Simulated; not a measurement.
**From PBEsol to G0W0: Si5BPC5 (zincblende [110] superlattice)**

How far does one-shot GW move the PBEsol gap of Si5BPC5 (zincblende [110] superlattice)?

Method: PBEsol, then G0W0 on it, plane waves, PAW.

### Step 1. Set-up

The cell holds 12 atoms: 1 B, 1 P, 5 Si and 5 C. Its edges and angles: a = 3.145 Å, b = 4.448 Å, c = 9.185 Å, α = 90.0°, β = 90.0°, γ = 90.0°. It derives from BP. Regions: BP, 2 atoms (1 B and 1 P); SiC, 10 atoms (5 Si and 5 C). The structure's axis is c.

The start is a generated structure, not a measured one.

The logs state that the PAW files were generated under PBE.

### Step 2. Relaxing the structure

The structure is relaxed first.

This step: DFT, PBEsol, plane waves, PAW; PAW set soft_1.

input.yaml reads:

```yaml
crystal:
  lattice:
    - [3.1452109627, 0.0, 0.0]
    - [0.0, 4.448, 0.0]
    - [0.0, 0.0, 9.1849374628]
  atoms:
    - { symbol: B, position: [0.0, 0.0, 0.0821785512] }
    - { symbol: P, position: [0.5, 0.25, 0.0821785512] }
    - { symbol: Si, position: [0.5, 0.5, 0.2603930392] }
    - { symbol: C, position: [0.0, 0.75, 0.2603930392] }
    - { symbol: Si, position: [0.0, 0.0, 0.4247501416] }
    - { symbol: C, position: [0.5, 0.25, 0.4247501416] }
    - { symbol: Si, position: [0.5, 0.5, 0.589107244] }
    - { symbol: C, position: [0.0, 0.75, 0.589107244] }
    - { symbol: Si, position: [0.0, 0.0, 0.7534643464] }
    - { symbol: C, position: [0.5, 0.25, 0.7534643464] }
    - { symbol: Si, position: [0.5, 0.5, 0.9178214488] }
    - { symbol: C, position: [0.0, 0.75, 0.9178214488] }
kpoints:
  mp_grid: { grid: [6, 6, 2] }
hamiltonian:
  xc: pbesol
  pseudopotentials: { kind: paw, paw: { folder: soft_1 }, xc_functional: pbe }
scf:
  occupations: { method: fermi_dirac, width: 0.02 }
relax:
  f_tol: 0.015
  max_steps: 100
  cell: {}
```

Launch:

```bash
$ dft run input.yaml --threads 4 --pin off --max-ram 17510MiB --backend cpu --events-out ev --progress --plain --runs-dir out
```

Numbers of over 12 decimals in the logs are rounded to 6 here.

The program printed:

```text
Engine: dft, aarch64-unknown-linux-gnu
Pseudopotentials: kind: paw
Pseudopotential: B, paw, valence charge 3, recommended cutoff 420 eV (normal), soft_1/B.paw
Pseudopotential: P, paw, valence charge 5, recommended cutoff 420 eV (normal), soft_1/P.paw
Pseudopotential: Si, paw, valence charge 4, recommended cutoff 420 eV (normal), soft_1/Si.paw
Pseudopotential: C, paw, valence charge 4, recommended cutoff 420 eV (normal), soft_1/C.paw
Functional definition: PBEsol
  exchange = pbesol_x
  correlation = pbesol_c
Crystal: 12 atoms, lattice volume = 128.496 Å³
Basis set: ecut = 420 eV, 2507 PW (Γ), exchange–correlation on 48×60×128 points (8 copies of the dense FFT grid, shifted against one another)
Bands: 36, of which v1, the nominal top of the filled ones, is band 24 counted from 1 (23 counted from 0)
Symmetry: 2 space group operations
Space group: Pm (ITA 6), of the structure as read, at distance tolerance 5.0e-5 Å
k-points: 32 of 72 (time reversal used)
Non-local potential: B, projectors of the file, l = 0: 2, l = 1: 2, l = 2: 1
Non-local potential: P, projectors of the file, l = 0: 2, l = 1: 2, l = 2: 1
Non-local potential: Si, projectors of the file, l = 0: 2, l = 1: 2, l = 2: 1
Non-local potential: C, projectors of the file, l = 0: 2, l = 1: 2, l = 2: 1
PAW form: soft (Blöchl's): semilocal exchange-correlation on the pseudo side does not see the compensation charge
PAW frozen core: B, regenerated for the run's functional, and the local potential with it (the file was generated under x = pbe(κ = 0.804, μ = 0.219515), c = pbe(β = 0.066725))
PAW frozen core: P, regenerated for the run's functional, and the local potential with it (the file was generated under x = pbe(κ = 0.804, μ = 0.219515), c = pbe(β = 0.066725))
PAW frozen core: Si, regenerated for the run's functional, and the local potential with it (the file was generated under x = pbe(κ = 0.804, μ = 0.219515), c = pbe(β = 0.066725))
PAW frozen core: C, regenerated for the run's functional, and the local potential with it (the file was generated under x = pbe(κ = 0.804, μ = 0.219515), c = pbe(β = 0.066725))
PAW one-centre angular grid: B, 110 points (default); XC on 64 Gauss nodes
PAW one-centre angular grid: P, 110 points (default); XC on 64 Gauss nodes
PAW one-centre angular grid: Si, 110 points (default); XC on 64 Gauss nodes
PAW one-centre angular grid: C, 110 points (default); XC on 64 Gauss nodes
Initial density: superposition of atomic densities (chi_scale 0.1, normalization cell, long waves kept (reshape's long-wave potential 0.19 eV rms))
Initial wavefunctions: pseudopotential atomic-orbital guess
Functional: x = pbesol(κ = 0.804, μ = 0.123457), c = pbesol(β = 0.046)
SCF iter   1: F=—  HF=-5239.744188 eV  |F-HF|=—  |Δ(HF+E_count)|=         —  Δρ=1.16e-1  dr2=2.05e1  ethr=3.10e-3  ⟨swp⟩=8.6  Hψ=6855  notcnv=0  defer=24
preconditioner: auto → Resta (q_TF=auto, 2.315 Å⁻¹)  ε∞=4.6  [insulator: Δε(μ)=2.060 eV  Ē_g=11.936 eV  σ=0.020 eV  W_gap=1.00  n_scr=22 (ndim 8)  ℏωp=22.7 eV  f_vac=0.000  D(μ)=0.00/eV (n_scr^D=0)  ε∞_Penn≈4.6]
SCF iter   2: F=—  HF=-5233.950813 eV  |F-HF|=—  |Δ(HF+E_count)|=    5.79e0  Δρ=4.46e-2  dr2=2.24e0  ethr=3.10e-3  ⟨swp⟩=3.6  Hψ=2633  notcnv=0  defer=169
SCF iter   3: F=—  HF=-5233.321494 eV  |F-HF|=—  |Δ(HF+E_count)|=   6.29e-1  Δρ=1.64e-2  dr2=2.67e-1  ethr=3.10e-3  ⟨swp⟩=3.5  Hψ=1998  notcnv=0  defer=169
SCF iter   4: F=—  HF=-5233.264401 eV  |F-HF|=—  |Δ(HF+E_count)|=   5.71e-2  Δρ=2.85e-3  dr2=1.09e-2  ethr=5.57e-4  ⟨swp⟩=3.7  Hψ=2247  notcnv=0  defer=165
SCF iter   5: F=—  HF=-5233.264316 eV  |F-HF|=—  |Δ(HF+E_count)|=   8.55e-5  Δρ=9.61e-4  dr2=1.08e-3  ethr=2.26e-5  ⟨swp⟩=3.3  Hψ=2059  notcnv=0  defer=165
SCF iter   6: F=—  HF=-5233.264575 eV  |F-HF|=—  |Δ(HF+E_count)|=   2.59e-4  Δρ=2.85e-4  dr2=9.12e-5  ethr=2.24e-6  ⟨swp⟩=2.2  Hψ=1676  notcnv=0  defer=165
SCF iter   7: F=—  HF=-5233.264564 eV  |F-HF|=—  |Δ(HF+E_count)|=   1.11e-5  Δρ=5.42e-5  dr2=3.89e-6  ethr=1.90e-7  ⟨swp⟩=2.6  Hψ=1789  notcnv=0  defer=165
SCF iter   8: F=—  HF=-5233.264564 eV  |F-HF|=—  |Δ(HF+E_count)|=   4.51e-7  Δρ=1.71e-5  dr2=5.10e-7  ethr=8.11e-9  ⟨swp⟩=2.0  Hψ=1642  notcnv=0  defer=165
SCF iter   9: F=-5233.264564 eV  HF=-5233.264564 eV  |F-HF|=1.86e-9  |Δ(HF+E_count)|=   5.67e-8  Δρ=3.18e-6  dr2=1.08e-8  ethr=2.08e-10  ⟨swp⟩=5.3  Hψ=4070  notcnv=0
SCF 1 converged in 9 iterations: F = -5233.264564 eV  dr2 = 1.08e-8
  greatest PAW one-centre occupation: 0.791 electrons in one spin orbital (limit 2), on the P atom at site 1 (counted from 0), in its partial waves of l = 0
relax step   1: F+E_penalty+E_count = -5233.26456432 eV  Δ(F+E_penalty+E_count) = +0.000e0 eV  max|allowed force component| = 8.348e0 eV/Å  Δτ_max = 0.0000 Å  P = +5.354 GPa  Ω = 128.496 Å³  (9 SCF iters, dr2 threshold 1.00e-7 eV, accepted)
[... from here on, the SCF cycles and remarks between the steps are left out ...]
relax step   2: F+E_penalty+E_count = -5235.67409801 eV  Δ(F+E_penalty+E_count) = -2.410e0 eV  max|allowed force component| = 1.316e0 eV/Å  Δτ_max = 0.1948 Å  P = -1.154 GPa  Ω = 128.945 Å³  energy of the carried Pulay correction = -3.679e-4 eV  (6 SCF iters, dr2 threshold 1.20e-6 eV, accepted)
relax step   3: F+E_penalty+E_count = -5235.85587775 eV  Δ(F+E_penalty+E_count) = -1.818e-1 eV  max|allowed force component| = 8.075e-1 eV/Å  Δτ_max = 0.0926 Å  P = -0.530 GPa  Ω = 128.138 Å³  energy of the carried Pulay correction = +2.951e-4 eV  (6 SCF iters, dr2 threshold 1.20e-6 eV, accepted)
relax step   4: F+E_penalty+E_count = -5235.90891213 eV  Δ(F+E_penalty+E_count) = -5.303e-2 eV  max|allowed force component| = 2.208e-1 eV/Å  Δτ_max = 0.0392 Å  P = +0.090 GPa  Ω = 127.672 Å³  energy of the carried Pulay correction = +6.796e-4 eV  (5 SCF iters, dr2 threshold 1.20e-6 eV, accepted)
relax step   5: F+E_penalty+E_count = -5235.91116078 eV  Δ(F+E_penalty+E_count) = -2.249e-3 eV  max|allowed force component| = 6.869e-2 eV/Å  Δτ_max = 0.0084 Å  P = +0.007 GPa  Ω = 127.737 Å³  energy of the carried Pulay correction = +6.261e-4 eV  (4 SCF iters, dr2 threshold 1.20e-6 eV, accepted)
relax step   6: F+E_penalty+E_count = -5235.91155634 eV  Δ(F+E_penalty+E_count) = -3.956e-4 eV  max|allowed force component| = 8.679e-3 eV/Å  Δτ_max = 0.0038 Å  P = +0.003 GPa  Ω = 127.733 Å³  energy of the carried Pulay correction = +6.289e-4 eV  (4 SCF iters, dr2 threshold 2.95e-7 eV, accepted)
relax step   7: F+E_penalty+E_count = -5235.91122189 eV  Δ(F+E_penalty+E_count) = +3.344e-4 eV  max|allowed force component| = 8.796e-3 eV/Å  Δτ_max = 0.0000 Å  P = +0.003 GPa  Ω = 127.733 Å³  stress off target by 5.54e-2 GPa  SCF on the basis re-selected at this cell (its energy is not comparable with the rows above)  (5 SCF iters)
relax step   8: F+E_penalty+E_count = -5235.91123212 eV  Δ(F+E_penalty+E_count) = -1.023e-5 eV  max|allowed force component| = 3.444e-3 eV/Å  Δτ_max = 0.0006 Å  P = +0.008 GPa  Ω = 127.731 Å³  energy of the carried Pulay correction = +1.533e-6 eV  (4 SCF iters, dr2 threshold 7.66e-9 eV, accepted)
relax step   9: F+E_penalty+E_count = -5235.91123234 eV  Δ(F+E_penalty+E_count) = -2.211e-7 eV  max|allowed force component| = 3.448e-3 eV/Å  Δτ_max = 0.0000 Å  P = +0.008 GPa  Ω = 127.731 Å³  stress off target by 2.39e-2 GPa  SCF on the basis re-selected at this cell (its energy is not comparable with the rows above)  (4 SCF iters)
basis re-selected at this cell: Δ(F+E_penalty+E_count) = -2.211e-7 eV, ΔP = -0.000 GPa vs the last step (what re-selecting the basis moved, of the pressure what is left beyond the Pulay correction that the steps carried, after the strain that the cell walked since its last selection, with what the two solves' SCF thresholds leave and, on support functions, any second-order correction that the steps lacked; it is no m [...]
SCF converged after 4 iterations
Free energy (F): -5235.911232 eV
Harris-Foulkes:  -5235.911232 eV  (|F-HF|=9.09e-12)
Internal energy: -5235.911219 eV  (E = F + TS)
E sigma→0 (E₀):  -5235.911226 eV
Entropy (-TS):   -0.000014 eV (-0.001 meV/atom)
Fermi energy:    10.100467 eV
--- Per-component energies (eV) ---
  E_band       = 159.464410
  E_kinetic    = 781.152765
  E_local      = -544.454877  (includes V_loc(G=0)·N_el)
  E_nonlocal   = 267.773699
  E_hartree    = 177.095041
  E_xc         = -628.801085
  E_vxc        = -642.066452  (∫ρ·V_xc dr)
  E_paw        = -3587.372220  (= ΣΔE_a)
  E_vpaw       = -57.131032  (= ΣTr[D̂ρ^β])
  E_aug_tail   = 0.000264  (compensation charges beyond the density's cutoff)
  E_ewald      = -1701.628919
  E_core_change = 0.324113  (= ΣΔE_core)
  E_smearing   = -0.000014  (= −TS)
  E_closure    = 0.000000  (closes the sum)
  Σ components = -5235.911232   (vs F -5235.911232, Δ=0.00e0)
--- Forces (eV/Å), atoms counted from 1 ---
  atom   1  B      0.00000000     0.00102653     0.00002643
  atom   2  P      0.00000000    -0.00344747    -0.00004682
  atom   3  Si     0.00000000     0.00081642    -0.00235505
  atom   4  C      0.00000000     0.00030389     0.00223040
  atom   5  Si     0.00000000    -0.00060073    -0.00193559
  atom   6  C      0.00000000     0.00092189     0.00118465
  atom   7  Si     0.00000000    -0.00078114    -0.00010639
  atom   8  C      0.00000000     0.00035362     0.00021432
  atom   9  Si     0.00000000    -0.00052343     0.00180306
  atom  10  C      0.00000000     0.00088770    -0.00130741
  atom  11  Si     0.00000000     0.00061179     0.00253150
  atom  12  C      0.00000000     0.00043237    -0.00223967
  max |Σ_I F_I| component: 1.44e-6 eV/Å
--- Stress (GPa, compression-positive) ---
        0.023921       0.000000       0.000000
        0.000000       0.016074      -0.000059
        0.000000      -0.000059      -0.015082
  P = ⅓ Tr σ = 0.0083 GPa (0.083 kbar)
--- Relaxed structure (7 steps of the walk, 7 accepted, 2 SCFs on fresh bases) ---
  F+E_penalty+E_count = -5235.91123234 eV   max|allowed force component| = 3.448e-3 eV/Å   (the final SCF, on the basis selected at the relaxed cell)
  cell:  # Å, volume = 127.7308 Å³
    - [3.104058, 0, 3.7112447073321788e-19]
    - [0, 4.417623, 1.0200916947724755e-6]
    - [1.0837921827899005e-18, 2.1064474871418287e-6, 9.314879]
  atoms:
    - { symbol: B, position: [1.8719179093312308e-18, -0.063064, 0.087952] }
    - { symbol: P, position: [0.5, 0.199321, 0.087952] }
    - { symbol: Si, position: [0.5, 0.520630, 0.268076] }
    - { symbol: C, position: [-3.151703835362045e-18, 0.759050, 0.250672] }
    - { symbol: Si, position: [-1.5537631195801709e-18, 0.010419, 0.419958] }
    - { symbol: C, position: [0.5, 0.258045, 0.425786] }
    - { symbol: Si, position: [0.5, 0.509054, 0.587953] }
    - { symbol: C, position: [-3.7467525104335374e-19, 0.758403, 0.587952] }
    - { symbol: Si, position: [8.050419226278122e-19, 0.010417, 0.755947] }
    - { symbol: C, position: [0.5, 0.258045, 0.750120] }
    - { symbol: Si, position: [0.5, 0.520632, 0.907829] }
    - { symbol: C, position: [2.4028292172672868e-18, 0.759049, 0.925233] }
```

Run time: 27 s. Hardware: 4 threads of Arm Neoverse V1, shared host; peak memory 0.46 GiB.

The steps of the relaxation:

| step | energy less that of the first step (eV) | largest force component (eV/Å) | pressure (GPa) | volume (Å³) |
| --- | --- | --- | --- | --- |
| 1 | 0.0000 | 8.3480 | 5.35 | 128.50 |
| 2 | -2.4095 | 1.3164 | -1.15 | 128.94 |
| 3 | -2.5913 | 0.8075 | -0.53 | 128.14 |
| 4 | -2.6443 | 0.2208 | 0.09 | 127.67 |
| 5 | -2.6466 | 0.0687 | 0.01 | 127.74 |
| 6 | -2.6470 | 0.0087 | 0.00 | 127.73 |
| 7* | -2.6467 | 0.0088 | 0.00 | 127.73 |
| 8 | -2.6467 | 0.0034 | 0.01 | 127.73 |
| 9* | -2.6467 | 0.0034 | 0.01 | 127.73 |

Relaxation steps marked * repeat the geometry before them on a plane-wave basis chosen anew for their cell, so energy and pressure can jump there.

The run keeps the 2 symmetry operations that it works with, so distortions that break them were not tested.

| cell as run | before | after | change |
| --- | --- | --- | --- |
| a (Å) | 3.145 | 3.104 | -1.3 % |
| b (Å) | 4.448 | 4.418 | -0.7 % |
| c (Å) | 9.185 | 9.315 | +1.4 % |
| volume (Å³/atom) | 10.71 | 10.64 | -0.6 % |

The atoms that moved most (Å, as changes of fractional coordinates times the final cell):

| atom | dx | dy | dz | length |
| --- | --- | --- | --- | --- |
| B1 | 0.000 | -0.279 | 0.054 | 0.284 |
| P2 | 0.000 | -0.224 | 0.054 | 0.230 |
| Si11 | 0.000 | 0.091 | -0.093 | 0.130 |
| Si3 | 0.000 | 0.091 | 0.072 | 0.116 |
| C4 | 0.000 | 0.040 | -0.091 | 0.099 |
| C12 | 0.000 | 0.040 | 0.069 | 0.080 |
| Si5 | 0.000 | 0.046 | -0.045 | 0.064 |
| Si9 | 0.000 | 0.046 | 0.023 | 0.052 |

(Continued in part 2 of 3.)

[Paths, hosts, dates, memory and timing lines, banners, echoed tables and standing remarks are left out of the program output.]

[Logs are printed without paths, hosts, clocks, repeated set-up lines and the standing remarks that a program may print on its own settings, such as how far it seeks lower states.]

[Runs of the session that timed out or met a known fault of the program may be left out.]

[Cells called generated may have been cut or substituted from an entry of the Crystallography Open Database or the Materials Project.]

[Hosts, paths, dates, database ids (printed as entryN), source tags and the programs' standing remarks are cut or masked in the printed files.]

[Where an RPA ε∞ is given, it is that of the G0W0 mesh and is not shown converged in it. Names of k-points follow the symmetry that the program found, which can be lower than the space group named. Band edges on a path are those of the sampled points; other points can move an edge, and change direct to indirect where valleys lie close.]

[Hybrid gaps are those of their k-mesh and are not shown converged in it.]
